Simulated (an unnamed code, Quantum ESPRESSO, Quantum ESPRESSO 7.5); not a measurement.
# honeycomb BAs, 1 layer in an electric field

Aim: how honeycomb BAs, 1 layer screens a field along its normal, and what the field does to its bands.

Program: Quantum ESPRESSO 7.5. Level of theory: plane-wave DFT, vdW-DF-cx, GBRV ultrasoft pseudopotentials made under PBE (geometry and cross-check by the unnamed code with PAW datasets; geometry under PBE). Results are calculated unless marked as measured.

## (1) The structure

The cell holds 2 atoms: 1 As and 1 B. Cell: a = 3.390 Å, b = 3.390 Å, c = 17.000 Å, α = 90.0°, β = 90.0°, γ = 120.0°. It derives from BAs. Vacuum lies along c.

Coordinates:

```cif
data_structure
_symmetry_space_group_name_H-M 'P 1'
_symmetry_Int_Tables_number 1
_cell_length_a 3.3900
_cell_length_b 3.3900
_cell_length_c 17.0000
_cell_angle_alpha 90.000
_cell_angle_beta 90.000
_cell_angle_gamma 120.000
_cell_volume 169.19
loop_
_atom_site_label
_atom_site_type_symbol
_atom_site_fract_x
_atom_site_fract_y
_atom_site_fract_z
_atom_site_occupancy
As1 As 0.66667 0.33333 0.50000 1
B2 B 0.33333 0.66667 0.50000 1
```

This sheet is a model structure: its symmetry is held, and its stability is not tested here.

## (2) Geometry from the unnamed code

The geometry comes first, from a plane-wave PAW code, so that the later runs on this slab share one structure.

File input.yaml:

```yaml
crystal:
  lattice:
    - [3.39, 0.0, 0.0]
    - [-1.695, 2.9358261188, 0.0]
    - [0.0, 0.0, 17.0]
  atoms:
    - { symbol: As, position: [0.6666666667, 0.3333333333, 0.5] }
    - { symbol: B, position: [0.3333333333, 0.6666666667, 0.5] }
kpoints:
  mp_grid: { grid: [12, 12, 1] }
hamiltonian:
  xc: pbe
scf:
  occupations: { method: fermi_dirac, width: 0.05 }
  convergence: { dr2_threshold: 1.0e-08 }
efield:
  axis: 3
  dipole_correction: true
  ramp_position: 0.97
  ramp_width: 0.04
relax:
  f_tol: 0.01
  cell: { fix: [c, alpha, beta] }
output:
  write_potential: true
  write_density: true
  volumetric_format: npy
```

Started as:

```bash
$ dft run input.yaml --threads 4 --pin off --max-ram 8192MiB --backend cpu --events-out ev --progress --plain --runs-dir out
```

Numbers of over 12 decimals in the logs are rounded to 6 here.

Log:

```text
Warning: relax.cell: scf.convergence.dr2_threshold = 1e-8 eV is looser than the 2e-10 eV advised for a relaxation that steers and ends on the stress (1e-10 eV for each atom of the cell: 2). What an SCF threshold leaves in a stress goes as its square root, and in the free energy as the threshold itself, and one threshold admits the most on a small cell: [figures from the program's tests cut] Set scf.convergence.dr2_threshold to 2e-10 eV or tighter. The threshold is an SCF's pass mark: one that does not reach it within its budget of iterations ends unconverged, or closes short of it on a stop that the run arms, and scf.convergence.dr2_threshold's page says what that costs each kind of run
Engine: dft, aarch64-unknown-linux-gnu
Pseudopotentials: kind: paw
Pseudopotential: As, paw, valence charge 15, recommended cutoff 420 eV (normal), As.paw
Pseudopotential: B, paw, valence charge 3, recommended cutoff 420 eV (normal), B.paw
Functional definition: PBE
  parameter kappa = 0.804
  parameter beta = 0.066725
  exchange = pbe_x(kappa = kappa, mu = beta*pi^2/3)
  correlation = pbe_c(beta = beta)
Crystal: 2 atoms, lattice volume = 169.192 Å³
Basis set: ecut = 420 eV, 3333 PW (Γ), exchange–correlation on 48×48×240 points (8 copies of the dense FFT grid, shifted against one another)
Bands: 13, of which v1, the nominal top of the filled ones, is band 9 counted from 1 (8 counted from 0)
Symmetry: 6 space group operations
k-points: 19 of 144 (time reversal used)
Non-local potential: As, projectors of the file, l = 0: 2, l = 1: 2, l = 2: 3, l = 3: 1
Non-local potential: B, projectors of the file, l = 0: 2, l = 1: 2, l = 2: 1
PAW form: soft (Blöchl's): semilocal exchange-correlation on the pseudo side does not see the compensation charge
PAW one-centre angular grid: As, 590 points (default); XC on 64 Gauss nodes
PAW one-centre angular grid: B, 110 points (default); XC on 64 Gauss nodes
Initial density: superposition of atomic densities (neutral atoms: chi_scale 0, normalization atom), corrected by the library's trained network
Initial wavefunctions: pseudopotential atomic-orbital guess
Functional: x = pbe(κ = 0.804, μ = 0.219515), c = pbe(β = 0.066725)
SCF iter   1: F=—  HF=-5011.340259 eV  |F-HF|=—  |Δ(HF+E_count)|=         —  Δρ=1.28e-3  dr2=2.76e-3  ethr=1.77e-3  p=-0.000 e·Å  D=-2.04e-4 V/Å  ΔV_dip=0.00 eV  dr2_dipole=4.97e-8  V_vac-E_F(+/−)=4.54/4.53 eV  ⟨swp⟩=6.2  Hψ=1554  notcnv=0
efield: sawtooth ramp at fractional position 0.9700 (set: `efield.ramp_position`, or a place that a band, a saddle search or an elastic batch's reference lends), width 0.0400; the density the first Hamiltonian is built on has a dipole p = -0.000 e·Å; the dipole correction subtracts the counter field D = -2.04e-4 V/Å, which shifts the + side's vacuum level by +0.00 eV against the − side's; the planar-averaged density in the ramp window peaks in size at 2.8e-5 e/Å³
preconditioner: auto → none  [insulator: Δε(μ)=0.729 eV  Ē_g=10.914 eV  σ=0.050 eV  W_gap=1.00  n_scr=10 (ndim 8)  ℏωp=8.1 eV  f_vac=0.747  D(μ)=0.00/eV (n_scr^D=0)  ε∞_Penn≈1.5]
SCF iter   2: F=—  HF=-5011.342333 eV  |F-HF|=—  |Δ(HF+E_count)|=   2.07e-3  Δρ=4.81e-4  dr2=3.44e-4  ethr=1.53e-5  p=-0.000 e·Å  D=-4.08e-5 V/Å  ΔV_dip=0.00 eV  dr2_dipole=2.24e-9  V_vac-E_F(+/−)=4.53/4.53 eV  ⟨swp⟩=2.0  Hψ=529  notcnv=0
SCF iter   3: F=—  HF=-5011.342903 eV  |F-HF|=—  |Δ(HF+E_count)|=   5.70e-4  Δρ=2.46e-4  dr2=8.29e-5  ethr=1.91e-6  p=-0.000 e·Å  D=-7.49e-5 V/Å  ΔV_dip=0.00 eV  dr2_dipole=1.49e-8  V_vac-E_F(+/−)=4.54/4.53 eV  ⟨swp⟩=2.0  Hψ=381  notcnv=0
SCF iter   4: F=—  HF=-5011.343063 eV  |F-HF|=—  |Δ(HF+E_count)|=   1.61e-4  Δρ=2.34e-5  dr2=9.23e-7  ethr=4.61e-7  p=0.000 e·Å  D=7.17e-5 V/Å  ΔV_dip=-0.00 eV  dr2_dipole=3.61e-8  V_vac-E_F(+/−)=4.54/4.54 eV  ⟨swp⟩=2.0  Hψ=391  notcnv=0
SCF iter   5: F=—  HF=-5011.343055 eV  |F-HF|=—  |Δ(HF+E_count)|=   8.65e-6  Δρ=1.10e-5  dr2=2.23e-7  ethr=5.13e-9  p=-0.000 e·Å  D=-5.81e-5 V/Å  ΔV_dip=0.00 eV  dr2_dipole=2.48e-8  V_vac-E_F(+/−)=4.54/4.54 eV  ⟨swp⟩=2.0  Hψ=419  notcnv=0
SCF iter   6: F=—  HF=-5011.343055 eV  |F-HF|=—  |Δ(HF+E_count)|=   1.73e-7  Δρ=5.92e-6  dr2=3.23e-7  ethr=1.24e-9  p=0.000 e·Å  D=9.22e-5 V/Å  ΔV_dip=-0.00 eV  dr2_dipole=6.11e-8  V_vac-E_F(+/−)=4.53/4.54 eV  ⟨swp⟩=3.1  Hψ=491  notcnv=0
SCF iter   7: F=-5011.343055 eV  HF=-5011.343055 eV  |F-HF|=1.11e-8  |Δ(HF+E_count)|=   7.93e-8  Δρ=8.66e-7  dr2=1.24e-9  ethr=5.56e-11  p=-0.000 e·Å  D=-1.56e-6 V/Å  ΔV_dip=0.00 eV  dr2_dipole=1.09e-11  V_vac-E_F(+/−)=4.54/4.54 eV  ⟨swp⟩=7.6  Hψ=1470  notcnv=0
SCF 1 converged in 7 iterations: F = -5011.343055 eV  dr2 = 1.24e-9
  greatest PAW one-centre occupation: 0.999 electrons in one spin orbital (limit 2), on the As atom at site 0 (counted from 0), in its partial waves of l = 2
relax step   1: F+E_penalty+E_count = -5011.34305488 eV  Δ(F+E_penalty+E_count) = +0.000e0 eV  max|allowed force component| = 2.474e-6 eV/Å  Δτ_max = 0.0000 Å  P = -0.107 GPa  Ω = 169.192 Å³  fix = [c, alpha, beta]  reactions: c -0.000 GPa  (7 SCF iters, accepted)
Crystal: 2 atoms, lattice volume = 168.853 Å³
Basis set: ecut = 420 eV, 3309 PW (Γ), exchange–correlation on 48×48×240 points (8 copies of the dense FFT grid, shifted against one another)
Initial density: handed on by an earlier stage of this run
Initial wavefunctions: those handed on with the density
iter 1 solved again at ethr=5.15e-7 eV; its pass at ethr=3.10e-3 eV (dr2=9.27e-5 eV) is discarded
SCF iter   1: F=—  HF=-5011.343365 eV  |F-HF|=—  |Δ(HF+E_count)|=         —  Δρ=1.82e-4  dr2=9.62e-5  ethr=5.15e-7  p=-0.000 e·Å  D=-1.56e-6 V/Å  ΔV_dip=0.00 eV  dr2_dipole=1.12e-11  V_vac-E_F(+/−)=4.54/4.54 eV  ⟨swp⟩=2.2  Hψ=1579  notcnv=0
efield: sawtooth ramp at fractional position 0.9700 (set: `efield.ramp_position`, or a place that a band, a saddle search or an elastic batch's reference lends), width 0.0400; the density the first Hamiltonian is built on has a dipole p = -0.000 e·Å; the dipole correction subtracts the counter field D = -1.56e-6 V/Å, which shifts the + side's vacuum level by +0.00 eV against the − side's; the planar-averaged density in the ramp window peaks in size at 3.9e-7 e/Å³
preconditioner: auto → none  [insulator: Δε(μ)=0.753 eV  Ē_g=10.970 eV  σ=0.050 eV  W_gap=1.00  n_scr=10 (ndim 8)  ℏωp=8.1 eV  f_vac=0.743  D(μ)=0.00/eV (n_scr^D=0)  ε∞_Penn≈1.5]
[...]
efield: sawtooth ramp at fractional position 0.9700 (set: `efield.ramp_position`, or a place that a band, a saddle search or an elastic batch's reference lends), width 0.0400; the density the first Hamiltonian is built on has a dipole p = -0.000 e·Å; the dipole correction subtracts the counter field D = -1.86e-6 V/Å, which shifts the + side's vacuum level by +0.00 eV against the − side's; the planar-averaged density in the ramp window peaks in size at 3.8e-7 e/Å³
preconditioner: auto → none  [insulator: Δε(μ)=0.754 eV  Ē_g=10.978 eV  σ=0.050 eV  W_gap=1.00  n_scr=10 (ndim 8)  ℏωp=8.1 eV  f_vac=0.743  D(μ)=0.00/eV (n_scr^D=0)  ε∞_Penn≈1.5]
SCF iter   2: F=—  HF=-5011.343415 eV  |F-HF|=—  |Δ(HF+E_count)|=   1.02e-5  Δρ=4.83e-5  dr2=5.11e-6  ethr=2.64e-7  p=0.000 e·Å  D=1.42e-6 V/Å  ΔV_dip=-0.00 eV  dr2_dipole=1.82e-11  V_vac-E_F(+/−)=4.53/4.53 eV  ⟨swp⟩=2.0  Hψ=318  notcnv=0
SCF iter   3: F=—  HF=-5011.343405 eV  |F-HF|=—  |Δ(HF+E_count)|=   1.01e-5  Δρ=1.42e-5  dr2=2.99e-7  ethr=2.84e-8  p=-0.000 e·Å  D=-1.03e-6 V/Å  ΔV_dip=0.00 eV  dr2_dipole=5.26e-12  V_vac-E_F(+/−)=4.53/4.53 eV  ⟨swp⟩=2.0  Hψ=319  notcnv=0
SCF iter   4: F=—  HF=-5011.343405 eV  |F-HF|=—  |Δ(HF+E_count)|=   3.93e-8  Δρ=4.28e-6  dr2=2.04e-8  ethr=1.66e-9  p=0.000 e·Å  D=1.22e-6 V/Å  ΔV_dip=-0.00 eV  dr2_dipole=1.36e-11  V_vac-E_F(+/−)=4.53/4.53 eV  ⟨swp⟩=2.2  Hψ=332  notcnv=0
SCF iter   5: F=-5011.343405 eV  HF=-5011.343405 eV  |F-HF|=5.88e-10  |Δ(HF+E_count)|=   5.17e-9  Δρ=9.76e-7  dr2=1.11e-9  ethr=5.56e-11  p=-0.000 e·Å  D=-2.38e-6 V/Å  ΔV_dip=0.00 eV  dr2_dipole=3.53e-11  V_vac-E_F(+/−)=4.53/4.53 eV  ⟨swp⟩=8.2  Hψ=1295  notcnv=0
SCF 3 converged in 5 iterations: F = -5011.343405 eV  dr2 = 1.11e-9
relax step   3: F+E_penalty+E_count = -5011.34340523 eV  Δ(F+E_penalty+E_count) = -7.525e-5 eV  max|allowed force component| = 1.435e-6 eV/Å  Δτ_max = 0.0000 Å  P = +0.000 GPa  Ω = 168.611 Å³  energy of the carried Pulay correction = +5.958e-5 eV  fix = [c, alpha, beta]  reactions: c +0.000 GPa  (5 SCF iters, accepted)
Initial wavefunctions: pseudopotential atomic-orbital guess (no wavefunctions were taken with the density)
iter 1 solved again at ethr=8.04e-8 eV; its pass at ethr=3.10e-3 eV (dr2=1.45e-5 eV) is discarded
SCF iter   1: F=—  HF=-5011.343348 eV  |F-HF|=—  |Δ(HF+E_count)|=         —  Δρ=3.03e-6  dr2=3.00e-9  ethr=8.04e-8  p=-0.000 e·Å  D=-2.38e-6 V/Å  ΔV_dip=0.00 eV  dr2_dipole=3.44e-11  V_vac-E_F(+/−)=4.53/4.53 eV  ⟨swp⟩=4.1  Hψ=2340  notcnv=0
efield: sawtooth ramp at fractional position 0.9700 (set: `efield.ramp_position`, or a place that a band, a saddle search or an elastic batch's reference lends), width 0.0400; the density the first Hamiltonian is built on has a dipole p = -0.000 e·Å; the dipole correction subtracts the counter field D = -2.38e-6 V/Å, which shifts the + side's vacuum level by +0.00 eV against the − side's; the planar-averaged density in the ramp window peaks in size at 3.8e-7 e/Å³
eigensolver tolerance schedule: the retry pair's looser diagonalisation over-reported the residual by 4822.40 of it (diagonalisation noise at 0.14 of the residual, at the tolerance the schedule requests for it); recorded, not acted on — ethr = c·dr2/N_el stays at c = 1.0e-1
preconditioner: auto → none  [insulator: Δε(μ)=0.758 eV  Ē_g=10.974 eV  σ=0.050 eV  W_gap=1.00  n_scr=10 (ndim 8)  ℏωp=8.1 eV  f_vac=0.743  D(μ)=0.00/eV (n_scr^D=0)  ε∞_Penn≈1.5]
SCF iter   2: F=—  HF=-5011.343344 eV  |F-HF|=—  |Δ(HF+E_count)|=   4.51e-6  Δρ=1.55e-6  dr2=9.16e-10  ethr=1.67e-11  p=0.000 e·Å  D=1.91e-6 V/Å  ΔV_dip=-0.00 eV  dr2_dipole=3.08e-11  V_vac-E_F(+/−)=4.53/4.53 eV  ⟨swp⟩=11.7  Hψ=1771  notcnv=0
SCF iter   3: F=-5011.343344 eV  HF=-5011.343344 eV  |F-HF|=6.90e-10  |Δ(HF+E_count)|=   3.13e-9  Δρ=5.02e-7  dr2=9.16e-10  ethr=5.09e-12  p=-0.000 e·Å  D=-4.98e-6 V/Å  ΔV_dip=0.00 eV  dr2_dipole=1.66e-10  V_vac-E_F(+/−)=4.53/4.53 eV  ⟨swp⟩=5.8  Hψ=1262  notcnv=0
SCF 4 converged in 3 iterations: F = -5011.343344 eV  dr2 = 9.16e-10
relax step   4: F+E_penalty+E_count = -5011.34334392 eV  Δ(F+E_penalty+E_count) = +6.131e-5 eV  max|allowed force component| = 5.062e-6 eV/Å  Δτ_max = 0.0000 Å  P = -0.000 GPa  Ω = 168.611 Å³  fix = [c, alpha, beta]  reactions: c -0.000 GPa  stress off target by 4.42e-5 GPa on what of the cell is left free  SCF on the basis re-selected at this cell (its energy is not comparable with the rows above)  (3 SCF iters)
basis re-selected at this cell: Δ(F+E_penalty+E_count) = +6.131e-5 eV, ΔP = -0.000 GPa vs the last step (what re-selecting the basis moved, of the pressure what is left beyond the Pulay correction that the steps carried, after the strain that the cell walked since its last selection, with what the two solves' SCF thresholds leave and, on support functions, any second-order correction that the steps lacked; it is no m [...]
WARN: The output density's exchange-correlation potential varies sharply where the density is thin. Do not read a vacuum level from v_tot or v_xc, or from such a field of the output density. On a cell that repeats whose density bears no net charge and no dipole along the vacuum's axis use v_es (v_loc + v_h of the components); under efield.dipole_correction with no amplitude use v_es + v_field, which holds any externa [...]
SCF converged after 3 iterations
Free energy (F): -5011.343344 eV
Harris-Foulkes:  -5011.343344 eV  (|F-HF|=6.90e-10)
Internal energy: -5011.343332 eV  (E = F + TS)
E sigma→0 (E₀):  -5011.343338 eV
Entropy (-TS):   -0.000012 eV (-0.006 meV/atom)
Fermi energy:    -1.991377 eV
Dipole field:    D = 0.000014 V/Å  (p = 0.000013 e·Å, saw-weighted, corrected)
Work function:   Φ+ = 4.5292 eV   Φ− = 4.5294 eV
Levels:          The Fermi level and band energies are counted from a zero that moves with the ramp; work functions are not
--- Per-component energies (eV) ---
  E_band       = -446.112043
  E_kinetic    = 149.268640
  E_local      = -8494.917932  (includes V_loc(G=0)·N_el)
  E_nonlocal   = -657.571148
  E_hartree    = 4222.580357
  E_xc         = -109.689200
  E_vxc        = -115.216517  (∫ρ·V_xc dr)
  E_paw        = -1915.168464  (= ΣΔE_a)
  E_vpaw       = 227.164199  (= ΣTr[D̂ρ^β])
  E_aug_tail   = 0.000004  (compensation charges beyond the density's cutoff)
  E_efield     = 0.000000  (sawtooth field / dipole correction)
  E_vefield    = -0.000043  (∫n·V_field dr)
  E_ewald      = 1794.154411
  E_smearing   = -0.000012  (= −TS)
  E_closure    = 0.000000  (closes the sum)
  Σ components = -5011.343344   (vs F -5011.343344, Δ=0.00e0)
--- Forces (eV/Å), atoms counted from 1 ---
  atom   1  As     0.00000000    -0.00000000    -0.00000751
  atom   2  B      0.00000000     0.00000000    -0.00001763
  max |Σ_I F_I| component: 2.51e-5 eV/Å
--- Stress (GPa, compression-positive) ---
       -0.000044      -0.000000      -0.000000
       -0.000000      -0.000044       0.000000
       -0.000000       0.000000      -0.000142
  P = ⅓ Tr σ = -0.0001 GPa (-0.001 kbar)
--- Band table (eV; the first three rows and the last of 19) ---
  k-point 0: bands = [... 5 lower, -16.1907, -6.2871, -3.9043, -3.9043, 1.2344, 1.4246, 2.3318, 2.4492]
  k-point 1: bands = [... 5 lower, -16.0947, -6.1784, -4.5389, -4.1137, 1.3662, 1.5754, 2.4483, 2.7068]
  k-point 2: bands = [... 5 lower, -15.8104, -5.9161, -5.8554, -4.5994, 1.2761, 1.7559, 2.7856, 3.2804]
  k-point 18: bands = [... 5 lower, -13.3051, -10.2592, -8.3511, -2.3706, -1.6121, 4.0499, 4.2363, 6.1087]
--- Relaxed structure (3 steps of the walk, 3 accepted, 1 SCFs on fresh bases) ---
  F+E_penalty+E_count = -5011.34334392 eV   max|allowed force component| = 5.062e-6 eV/Å   (the final SCF, on the basis selected at the relaxed cell)
  cell:  # Å, volume = 168.6114 Å³
    - [3.384182, -4.3061307733094326e-19, 0]
    - [-1.692091, 2.930788, 0]
    - [0, 0, 17.0]
  atoms:
    - { symbol: As, position: [0.666667, 0.333333, 0.500000] }
    - { symbol: B, position: [0.333333, 0.666667, 0.500000] }
```

Wall time 6.3 s (4 threads of Arm Neoverse N1, shared host); peak memory 0.42 GiB.

Step by step:

```csv
step,energy less that of the first step (eV),largest force component (eV/Å),pressure (GPa),volume (Å³)
1,0.0000,0.0000,-0.11,169.19
2,-0.0003,0.0000,-0.04,168.85
3,-0.0003,0.0000,0.00,168.61
4*,-0.0003,0.0000,0.00,168.61
```

Relaxation steps marked * repeat the geometry before them on a plane-wave basis chosen anew for their cell, so energy and pressure can jump there.

Forces are held to the 6 operations that the run works with; a distortion that breaks them can't arise in this run.

```csv
cell as run,before,after,change
a (Å),3.390,3.384,-0.2 %
b (Å),3.390,3.384,-0.2 %
```

The relaxed structure:

```cif
data_structure
_symmetry_space_group_name_H-M 'P 1'
_symmetry_Int_Tables_number 1
_cell_length_a 3.3842
_cell_length_b 3.3842
_cell_length_c 17.0000
_cell_angle_alpha 90.000
_cell_angle_beta 90.000
_cell_angle_gamma 120.000
_cell_volume 168.61
loop_
_atom_site_label
_atom_site_type_symbol
_atom_site_fract_x
_atom_site_fract_y
_atom_site_fract_z
_atom_site_occupancy
As1 As 0.66667 0.33333 0.50000 1
B2 B 0.33333 0.66667 0.50000 1
```

Read from the output:

| Property | Result |
| --- | --- |
| free energy | -5011.3433 eV |
| Fermi energy | -1.991 eV |
| gap by band count | 0.7585 eV |
| symmetry operations | 6 |
| dipole along the normal | 1.30e-5 e·Å |
| vacuum level at the upper face over a Fermi level inside the gap | 4.529 eV |
| vacuum level at the lower face over a Fermi level inside the gap | 4.529 eV |

(Continued in part 2 of 6.)

[Logs are printed without paths, hosts, clocks, repeated set-up lines and the standing remarks that a program may print on its own settings, such as how far it seeks lower states.]

[Hosts, paths, dates, database ids (printed as entryN), source tags and the programs' standing remarks are cut or masked in the printed files.]

[Maps of the electrostatic potential energy from the unnamed code leave out the sawtooth potential of an applied field or a dipole correction, so their vacuum need not be flat; planar profiles and work functions include it.]
